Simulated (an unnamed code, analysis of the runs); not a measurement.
# Scatterers in a Ga chain started as a zigzag, part 3 of 3

Wanted: T(E), conductance and thermopower of the chain with each of a few defects.

unnamed code; DFT PBE, plane waves, PAW; relaxation of a chain's period (the session's first sound run).

So far, channels at the energy nearest the Fermi level, one spin: step 3 (bands of the perfect wire) 4.

## 5. Transmission between the leads

This step: DFT PBE, plane waves, PAW; transmission of a junction in a chain (unnamed code).

The cell is now read as a scatterer between two semi-infinite leads, named by two sites one period apart. The scattering states in its self-consistent potential are matched to the leads' states at each energy. One point across is taken; the program will flag that the box is too narrow for that.

Contents of input.yaml:

```yaml
crystal:
  lattice:
    - [9.0, 0.0, 0.0]
    - [0.0, 7.5, 0.0]
    - [0.0, 0.0, 19.4314394685]
  atoms:
    - { symbol: Ga, position: [0.362015074, 0.5, 0.0] }
    - { symbol: Ga, position: [0.637984926, 0.5, 0.0625] }
    - { symbol: Ga, position: [0.362015074, 0.5, 0.125] }
    - { symbol: Ga, position: [0.637984926, 0.5, 0.1875] }
    - { symbol: Ga, position: [0.362015074, 0.5, 0.25] }
    - { symbol: Ga, position: [0.637984926, 0.5, 0.3125] }
    - { symbol: Ga, position: [0.3675015923, 0.517967998, 0.3794916095] }
    - { symbol: Ga, position: [0.6256297943, 0.6046595642, 0.440881898] }
    - { symbol: Ga, position: [0.2240006223, 0.5583504942, 0.5020927462] }
    - { symbol: Ga, position: [0.6111886445, 0.4183035512, 0.5579090665] }
    - { symbol: Ga, position: [0.362015074, 0.5, 0.625] }
    - { symbol: Ga, position: [0.637984926, 0.5, 0.6875] }
    - { symbol: Ga, position: [0.362015074, 0.5, 0.75] }
    - { symbol: Ga, position: [0.637984926, 0.5, 0.8125] }
    - { symbol: Ga, position: [0.362015074, 0.5, 0.875] }
    - { symbol: Ga, position: [0.637984926, 0.5, 0.9375] }
    - { symbol: Cl, position: [0.2335087729, 0.8648546084, 0.502497835] }
kpoints:
  mp_grid: { grid: [1, 1, 7] }
scf:
  occupations: { method: fermi_dirac, width: 0.05 }
hamiltonian:
  xc: pbe
output:
  transmission:
    e_range: [-2, 2]
    de: 0.035
    kmesh: [1, 1]
    reduced_basis: true
    leads: [[14, 0]]
  dos: { projected: true, e_range: [-4, 3] }
  write_potential: true
  write_density: true
  volumetric_format: npy
  elf: true
```

Command:

```
dft run input.yaml --threads 4 --pin off --max-ram 8192MiB --backend cpu --events-out ev --progress --plain --runs-dir out
```

Numbers of over 12 decimals in the logs are rounded to 6 here.

Log:

```text
[...]
Crystal: 17 atoms, lattice volume = 1311.622 Å³
Basis set: ecut = 420 eV, 25599 PW (Γ)
Bands: 129, of which v1, the nominal top of the filled ones, is band 108 counted from 1 (107 counted from 0)
Symmetry: 1 space group operations
[...]
k-points: 4 of 7 (time reversal used)
[...]
SCF iter   1: F=—  HF=-61599.116033 eV  |F-HF|=—  |Δ(HF+E_count)|=         —  Δρ=2.62e-3  dr2=5.09e-1  ethr=1.77e-3  ⟨swp⟩=6.0  Hψ=1737  notcnv=0  defer=14
[...]
SCF iter   8: F=-61599.068139 eV  HF=-61599.068139 eV  |F-HF|=8.33e-8  |Δ(HF+E_count)|=   6.10e-7  Δρ=2.26e-6  dr2=7.77e-8  ethr=4.65e-11  ⟨swp⟩=12.2  Hψ=1899  notcnv=0
SCF 1 converged in 8 iterations: F = -61599.068139 eV  dr2 = 7.77e-8
[...]
transmission: 24 of 144 steps passed
transmission: 48 of 144 steps passed
[...]
transmission: 144 of 144 steps passed
WARN: The output density's exchange-correlation potential varies sharply where the density is thin. Do not read a vacuum level from v_tot or v_xc, or from such a field of the output density. On a cell that repeats whose density bears no net charge and no dipole along the vacuum's axis use v_es (v_loc + v_h of the components); under efield.dipole_correction with no amplitude use v_es + v_field, which holds any externa [...]
SCF converged after 8 iterations
Free energy (F): -61599.068139 eV
[...]
Internal energy: -61599.016553 eV  (E = F + TS)
E sigma→0 (E₀):  -61599.042346 eV
Entropy (-TS):   -0.051586 eV (-3.034 meV/atom)
Fermi energy:    -0.964061 eV
[...]
--- Band table (eV) ---
  k-point 0: bands = [... 104 lower, -1.7164, -1.6367, -0.8846, -0.8074, -0.6829, -0.6326, -0.0933, -0.0040, ... 17 higher]
  k-point 1: bands = [... 104 lower, -1.6258, -1.5788, -1.0462, -0.9384, -0.5466, -0.4809, -0.2568, 0.1422, ... 17 higher]
  k-point 2: bands = [... 104 lower, -1.5888, -1.4879, -1.1663, -1.1309, -0.5772, -0.2779, -0.1587, -0.0820, ... 17 higher]
  k-point 3: bands = [... 104 lower, -1.5909, -1.4936, -1.2329, -1.1678, -0.6392, -0.4034, 0.0029, 0.0686, ... 17 higher]
--- Transmission ---
  basis      : 595 plane waves across, 24 finite elements along
  points     : 1, standing for a mesh of 1 x 1
  unconverged: the k-mesh may be too coarse, since an axis without vacuum has one point: set a kmesh with more there, and mesh_tolerance
[...]
crystal 0  : Ga2, at the sites [14, 0], period 2.4289 Å, over 14.57 Å; its Hamiltonian steps by up to 97.6 meV: too much for a lead, lay more layers or, if its atoms are ordered, name the step of that order
[...]
filled         : 0.7 meV under the level at which it is neutral
    channels       : 4.000000e0 a spin
[...]
junction   : crystal 0 to crystal 0, -0.61 to 16.40 Å
    transmission   : 2.367085e0 a spin
    error estimate : 3.575053e-4 a spin from the reduction of the transverse basis, at the most 8.803153e-3 at 0.275000 eV
    conductance    : 2.7216e14 S/m² at 300 K (2.7223e14 on every other energy)
    error estimate : 0.0 % from the energy spacing and 0.0 % from band edges of the leads and from resonances (wavevectors taken as independent; lower de), 0.0 % from the reduction of the transverse basis, 10.0 % from the steps of its leads' Hamiltonians or their offsets (lay more layers), 0.0 % from the distance to neutral
    resistance     : 1.4964e-3 Ω µm² beyond half of each lead's own
```

Wall time 1.9 min (4 threads of Intel Xeon Platinum 8259CL at 2.50GHz (Skylake/Cascade Lake), shared host); peak memory 3 GiB; 6.5 min of CPU time.

This step gave:

* energy at zero smearing: -61599.0423 eV
* transmission at the energy nearest the Fermi level, one spin: 2.367
* step of the lead's Hamiltonian: 97.6 meV
* conductance of the junction: 2.371 G₀

The transmission, one spin by energy, zero at the Fermi level:

energy (eV), transmission, one spin and a bar:
```
   -2.000       1.12 ##########
   -1.895       0.99 #########
   -1.790       0.85 ########
   -1.685       0.67 ######
   -1.615       0.49 #####
   -1.510       0.00 
   -1.405       0.00 
   -1.300       0.00 
   -1.195       0.11 #
   -1.090       1.26 ############
   -1.055       1.88 #################
   -0.985       1.46 ##############
   -0.915       1.01 #########
   -0.810       0.78 #######
   -0.705       0.71 #######
   -0.600       0.63 ######
   -0.495       1.39 #############
   -0.390       1.70 ################
   -0.285       1.93 ##################
   -0.215       2.06 ###################
   -0.110       2.23 #####################
   -0.005       2.37 ######################
    0.100       2.49 #######################
    0.205       2.58 ########################
    0.240       2.60 ########################
    0.310       2.70 #########################
    0.415       2.76 ##########################
    0.485       2.81 ##########################
    0.590       2.87 ###########################
    0.695       2.92 ###########################
    0.800       2.97 ############################
    0.905       3.00 ############################
    1.010       3.02 ############################
    1.115       3.06 ############################
    1.185       3.09 #############################
    1.290       3.13 #############################
    1.395       3.17 #############################
    1.500       3.20 ##############################
    1.605       3.22 ##############################
    1.710       3.23 ##############################
    1.815       3.23 ##############################
    1.885       3.22 ##############################
```

Open channels of the lead, one spin against energy, zero at the Fermi level:

```csv
energy (eV),"open channels of the lead, one spin"
-2.00,2
-1.90,2
-1.79,2
-1.69,2
-1.58,2
-1.48,0
-1.37,0
-1.23,2
-1.12,2
-1.02,2
-0.92,2
-0.81,2
-0.70,2
-0.60,2
-0.49,4
-0.39,4
-0.28,4
-0.18,4
-0.07,4
-0.01,4
0.07,4
0.17,4
0.28,3
0.38,4
0.48,4
0.59,4
0.69,4
0.80,4
0.91,4
1.01,4
1.11,5
1.22,5
1.36,5
1.47,5
1.57,5
1.68,5
1.78,5
1.89,5
1.99,5
```

Projected DOS an atom over height of the atomic layer and energy from the Fermi level. Layers: Ga Ga Ga Ga Ga Ga Ga Ga GaCl Ga Ga Ga Ga Ga Ga Ga (hydrogen named only where alone); broadened by a Gaussian of 0.15 eV, since few k-points sample the long cell.

Ten even steps from '_' (0.04 states/eV) to '@' (3.47 states/eV), each cell a mean:
```
::....::....::..__........::....
--::::::........__........::::::
..............::__::............
__..............__......__......
__......__......__......__......
..________......__......______..
....____..::....__....::..____..
................__..............
__..::::::::..::__::..::::::::..
..::::::::::..::..::..::::::::::
------::::......__....::::------
..........____..__..____........
______________..__..____________
________________________________
________________________________
________________--______________
________________@@______________
________________@@______________
________________::______________
________________________________
____________..__..__..________..
________________________________
```
Columns: height of the atomic layer (Å) from 0 to 18.2 (not evenly spaced); rows upwards: energy from the Fermi level (eV) from -3.98 to 1.47.

ELF in the cb plane at fractional x = 0.224, with atoms of Ga and Cl within 0.2 Å of it. It is the smooth field of the valence electrons, not physical close to the nuclei.

Ten even steps from '0' (0.00) to '9' (0.88), each cell a mean:
```
00000000000000000257999998631000000000000000
00000000000000000369997899741000000000000000
00000000000000000269984699731000000000000000
00000000000000000148987898620000000000000000
11111101112110000015789886300000111211111111
22332212233322110002455542100011233332222222
34454333445543332212222222112233345544334444
55565544556655444443310123444444566555555555
55566655556765555554312024555555666555666655
65556665556766555665310134665556776555666555
65556665556765555566543346655556676555666655
55566655566654444446655565555455666555556655
44555444555543333334577754333444455544445555
23333333444422111112355431112222344432223443
11221112222211000000112110000111122211112222
00010001111100000000000000000000111100001111
00000000000000000000000000000000000000000000
00000000000000000000122210000000000000000000
00000000000000000012455543100000000000000000
00000000000000000135788876410000000000000000
```
Columns run along c (16.0 Å, from fractional 0.09 to 0.91 of the cell), rows up along b (7.5 Å). Atoms in or near the plane, at fractional coordinates: Ga at (0.50, 0.56), Cl at (0.50, 0.86).

Valence density in the cb plane at fractional x = 0.224, with atoms of Ga and Cl within 0.2 Å of it. It is the smooth field of the valence electrons, not physical close to the nuclei.

Ten steps, logarithmic in the rise over the least value, from '0' (0 e/Å³) to '9' (36 e/Å³), each cell a mean:
```
00000000000000000000123220000000000000000000
00000000000000000001233331000000000000000000
00000000000000000001331331000000000000000000
00000000000000000001233331000000000000000000
00000000000000000000123220000000000000000000
00000000000000000000112110000000000000000000
00000000000000000000122210000000000000000000
00000000000000000000157621000000000000000000
00000000000000000001279831000000000000000000
00000000000000000001257621000000000000000000
00000000000000000000122210000000000000000000
00000000000000000000001100000000000000000000
00000000000000000000000000000000000000000000
00000000000000000000000000000000000000000000
00000000000000000000000000000000000000000000
00000000000000000000000000000000000000000000
00000000000000000000000000000000000000000000
00000000000000000000000000000000000000000000
00000000000000000000000000000000000000000000
00000000000000000000011100000000000000000000
```
Columns run along c (16.0 Å, from fractional 0.09 to 0.91 of the cell), rows up along b (7.5 Å). Atoms in or near the plane, at fractional coordinates: Ga at (0.50, 0.56), Cl at (0.50, 0.86).

Electrostatic potential energy in the cb plane at fractional x = 0.224, with atoms of Ga and Cl within 0.2 Å of it. With pseudopotentials it is smooth inside the atoms' cores, unlike the true potential.

Values in eV, 11 rows by 16 columns, each cell a mean:
```
  3   3   3   3   4   4   4  -7 -16   2   4   4   3   3   3   3
  3   3   3   3   3   4   4 -12 -20   0   4   4   3   3   3   3
  3   3   3   3   3   3   3  -4 -12   2   3   3   3   3   3   3
  2   2   3   2   3   2   2  -6 -13   0   2   3   3   2   3   2
  1   1   2   0   2   0   0 -15 -20  -4   0   2   1   1   2   0
  0   0   1  -1   2   0   0 -11 -18  -2  -1   1   0   0   1  -1
  1   2   2   1   2   2   2   0  -2   2   1   2   2   1   2   1
  3   3   3   3   3   3   3   3   3   3   3   3   3   3   3   3
  3   3   3   3   3   3   3   4   4   4   3   3   3   3   3   3
  3   3   3   3   3   4   4   4   4   4   4   3   3   3   3   3
  3   3   3   3   3   4   4   3   2   4   4   4   3   3   3   3
```
Columns run along c (16.0 Å, from fractional 0.09 to 0.91 of the cell; values clipped at the 3rd and 97th percentile), rows up along b (7.5 Å). Atoms in or near the plane, at fractional coordinates: Ga at (0.50, 0.56), Cl at (0.50, 0.86).

By hand: the program gives 2.7216 × 10^14 S/m² over the cell's cross-section of 67.50 Å² = 6.750 × 10^-19 m², so one cell conducts 1.837 × 10^-4 S. Divided by G0 = 2e²/h = 7.748 × 10^-5 S this is 2.37 G0, a resistance of 5.44 kΩ.

The conductance is 2.37 G₀, with 4 channels a spin open in the lead. The lead's Hamiltonian steps by 97.6 meV, which the program calls too much for a lead. The largest term of the program's error estimate is 10 %.

## 6. Conductance and thermopower from T(E)

This step: Landauer integrals over the computed T(E), interpolated linearly between its energies (analysis of the runs above).

Conductance and thermopower are moments of T(E) over the thermal window; sliding the window along E stands for a gate that leaves T(E) rigid.

This step gave:

| Item | Value |
| --- | --- |
| conductance at 300 K, interpolated from T(E) | 2.371 G₀ |
| thermopower at 300 K | -3.750 μV/K |
| Lorenz number over L0 | 0.9953 |

T(E) held rigid; rough near sharp steps of T(E). Table of conductance at 300 K by shift of the leads' level:

```csv
shift of the leads' level (eV),conductance at 300 K (G₀)
-1.65,0.571
-1.50,0.0730
-1.25,0.0571
-1.10,1.06
-0.95,1.24
-0.80,0.780
-0.65,0.714
-0.50,1.33
-0.35,1.79
-0.20,2.08
-0.05,2.31
0.15,2.52
0.30,2.39
0.45,2.78
0.60,2.87
0.75,2.94
0.90,3.00
1.05,3.04
1.20,3.10
1.35,3.15
1.50,3.19
1.65,3.22
```

T(E) held rigid; rough near sharp steps of T(E). Thermopower at 300 K against shift of the leads' level:

```csv
shift of the leads' level (eV),thermopower at 300 K (μV/K)
-1.65,33.7
-1.55,113
-1.45,360
-1.20,-173
-1.10,-73.4
-1.00,15.4
-0.90,27.1
-0.80,11.7
-0.65,-10.1
-0.55,-35.1
-0.45,-15.8
-0.35,-9.53
-0.25,-6.86
-0.10,-4.70
0.00,-3.75
0.10,-2.58
0.20,4.66
0.35,-8.98
0.45,-2.03
0.55,-1.47
0.65,-1.26
0.75,-1.06
0.90,-0.686
1.00,-0.583
1.10,-0.971
1.20,-0.913
1.30,-0.819
1.45,-0.657
1.55,-0.507
1.65,-0.302
```

The two levels move by half the bias each and T(E) is held rigid. Table of current from the zero-bias T(E) by bias:

```csv
bias (V),current from the zero-bias T(E) (μA)
0.000,0
0.100,18.4
0.200,36.7
0.300,54.9
0.400,72.9
0.500,90.2
0.600,107
0.700,124
0.800,141
0.900,158
1.000,174
1.100,190
1.200,204
1.300,219
1.400,233
1.500,247
1.600,261
1.700,276
1.800,291
1.900,307
2.000,324
```

By hand, Mott's formula: S = −(π²k²T/3e) d ln T/dE, and π²k²T/3e = 7.33 μV/K × eV at 300 K. The computed T is 2.28 at -0.075 eV and 2.45 at +0.065 eV, so d ln T/dE ≈ 0.520 per eV and S ≈ -3.81 μV/K, against -3.75 from the integrals.

The thermopower is -3.75 μV/K. The Lorenz ratio is 1.00, where the Wiedemann-Franz law gives 1. Moving the level by up to 0.1 eV either way gives -4.7 to -2.6 μV/K.

## 7. A varied input: scf.algorithm = "density_mixing"

This step: DFT PBE, plane waves, PAW; transmission of a junction in a chain; changed: scf.algorithm = "density_mixing" (unnamed code).

The atoms of the transmission run (Cl placed at the side, top site) are kept and the input is varied, to see whether the result depends on it. The ELF is not written this time.

Changes to input.yaml since step 5:

```diff
@@ -27,2 +27,3 @@
   occupations: { method: fermi_dirac, width: 0.05 }
+  algorithm: density_mixing
 hamiltonian:
@@ -40,2 +41 @@
   volumetric_format: npy
-  elf: true
```

Log:

```text
[...]
Crystal: 17 atoms, lattice volume = 1311.622 Å³
Basis set: ecut = 420 eV, 25599 PW (Γ)
Bands: 129, of which v1, the nominal top of the filled ones, is band 108 counted from 1 (107 counted from 0)
Symmetry: 1 space group operations
[...]
k-points: 4 of 7 (time reversal used)
[...]
SCF iter   1: F=—  HF=-61599.116033 eV  |F-HF|=—  |Δ(HF+E_count)|=         —  Δρ=2.62e-3  dr2=5.09e-1  ethr=1.77e-3  ⟨swp⟩=6.0  Hψ=1737  notcnv=0  defer=14
[...]
SCF iter   8: F=-61599.068139 eV  HF=-61599.068139 eV  |F-HF|=8.33e-8  |Δ(HF+E_count)|=   6.10e-7  Δρ=2.26e-6  dr2=7.77e-8  ethr=4.65e-11  ⟨swp⟩=12.2  Hψ=1899  notcnv=0
SCF 1 converged in 8 iterations: F = -61599.068139 eV  dr2 = 7.77e-8
[...]
transmission: 24 of 144 steps passed
transmission: 48 of 144 steps passed
[...]
transmission: 144 of 144 steps passed
[...]
SCF converged after 8 iterations
Free energy (F): -61599.068139 eV
[...]
Internal energy: -61599.016553 eV  (E = F + TS)
E sigma→0 (E₀):  -61599.042346 eV
Entropy (-TS):   -0.051586 eV (-3.034 meV/atom)
Fermi energy:    -0.964061 eV
[...]
--- Band table (eV) ---
  k-point 0: bands = [... 104 lower, -1.7164, -1.6367, -0.8846, -0.8074, -0.6829, -0.6326, -0.0933, -0.0040, ... 17 higher]
  k-point 1: bands = [... 104 lower, -1.6258, -1.5788, -1.0462, -0.9384, -0.5466, -0.4809, -0.2568, 0.1422, ... 17 higher]
  k-point 2: bands = [... 104 lower, -1.5888, -1.4879, -1.1663, -1.1309, -0.5772, -0.2779, -0.1587, -0.0820, ... 17 higher]
  k-point 3: bands = [... 104 lower, -1.5909, -1.4936, -1.2329, -1.1678, -0.6392, -0.4034, 0.0029, 0.0686, ... 17 higher]
--- Transmission ---
  basis      : 595 plane waves across, 24 finite elements along
  points     : 1, standing for a mesh of 1 x 1
[...]
filled         : 0.7 meV under the level at which it is neutral
    channels       : 4.000000e0 a spin
[...]
junction   : crystal 0 to crystal 0, -0.61 to 16.40 Å
    transmission   : 2.367085e0 a spin
[...]
conductance    : 2.7216e14 S/m² at 300 K (2.7223e14 on every other energy)
[...]
resistance     : 1.4964e-3 Ω µm² beyond half of each lead's own
```

Wall time 1.8 min (4 threads); peak memory 3 GiB; 6.4 min of CPU time.

Transmission, one spin against energy, zero at the Fermi level:

```csv
energy (eV),"transmission, one spin"
-2.00,1.12
-1.90,0.991
-1.79,0.847
-1.69,0.666
-1.58,0.374
-1.48,0
-1.37,0
-1.23,0.0439
-1.12,0.608
-1.05,1.88
-1.02,1.82
-0.92,1.01
-0.81,0.775
-0.70,0.706
-0.60,0.635
-0.49,1.39
-0.39,1.70
-0.28,1.93
-0.18,2.12
-0.07,2.28
-0.01,2.37
0.07,2.45
0.17,2.55
0.24,2.60
0.28,1.57
0.38,2.74
0.48,2.81
0.59,2.87
0.69,2.92
0.80,2.97
0.91,3.00
1.01,3.02
1.11,3.06
1.22,3.10
1.36,3.15
1.47,3.19
1.57,3.21
1.68,3.23
1.78,3.23
1.89,3.22
1.99,3.18
```

Table of open channels of the lead, one spin by energy, zero at the Fermi level:

energy (eV), open channels of the lead, one spin and a bar:
```
   -2.000       2.00 ############
   -1.790       2.00 ############
   -1.615       2.00 ############
   -1.405       0.00 
   -1.195       2.00 ############
   -0.985       2.00 ############
   -0.810       2.00 ############
   -0.600       2.00 ############
   -0.390       4.00 ########################
   -0.215       4.00 ########################
   -0.005       4.00 ########################
    0.205       4.00 ########################
    0.415       4.00 ########################
    0.590       4.00 ########################
    0.800       4.00 ########################
    1.010       4.00 ########################
    1.185       5.00 ##############################
    1.395       5.00 ##############################
    1.605       5.00 ##############################
    1.815       5.00 ##############################
```

It took 1.8 min against 1.9 min for the run it varies, and the conductance is 2.37 G₀ against 2.37 G₀.

The transmission at the energy nearest the Fermi level, one spin, channels at the energy nearest the Fermi level, one spin, step of the lead's Hamiltonian and conductance of the junction stay within 0.2 % plus 0.001 of the run it varies.

## 8. Summary of results

```
conductance of the perfect wire              : 4.00 G₀
conductance, Cl placed at the side, top site : 2.37 G₀
thermopower, Cl placed at the side, top site : -3.75 μV/K
```

Summed over the computed window, 58 % of the lead's open channels pass the defect; the conductance at 300 K is 2.37 G₀. With Cl placed at the side, top site, 59 % of the conductance of that run's own lead (4.00 G₀) is left. Transport is coherent and elastic here: the atoms are frozen, so scattering by vibrations plays no part. With Cl placed at the side, top site several atoms of the wire itself moved far in the relaxation, so the changed stretch between the held leads may scatter as well as the defect. Adsorbates are named by the site where they were placed; the distances after each relaxation show where they ended. The free region is short: held atoms still bear up to 0.4 eV/Å after a relaxation, and in that cell it isn't centred on the defect. In 2 runs the program finds the step of the lead's Hamiltonian too large, so longer leads may change the transmission. A cell with an odd number of electrons ran without spin; a level of the scatterer near the Fermi level could split if spin were allowed. The program marked the mesh across the current as unconverged (a run): one point across may be too few, as where atoms come near their images or a face has no vacuum.

[Logs are printed without paths, hosts, clocks, repeated set-up lines and the standing remarks that a program may print on its own settings, such as how far it seeks lower states.]

[Hosts, paths, dates, database ids (printed as entryN), source tags and the programs' standing remarks are cut or masked in the printed files.]
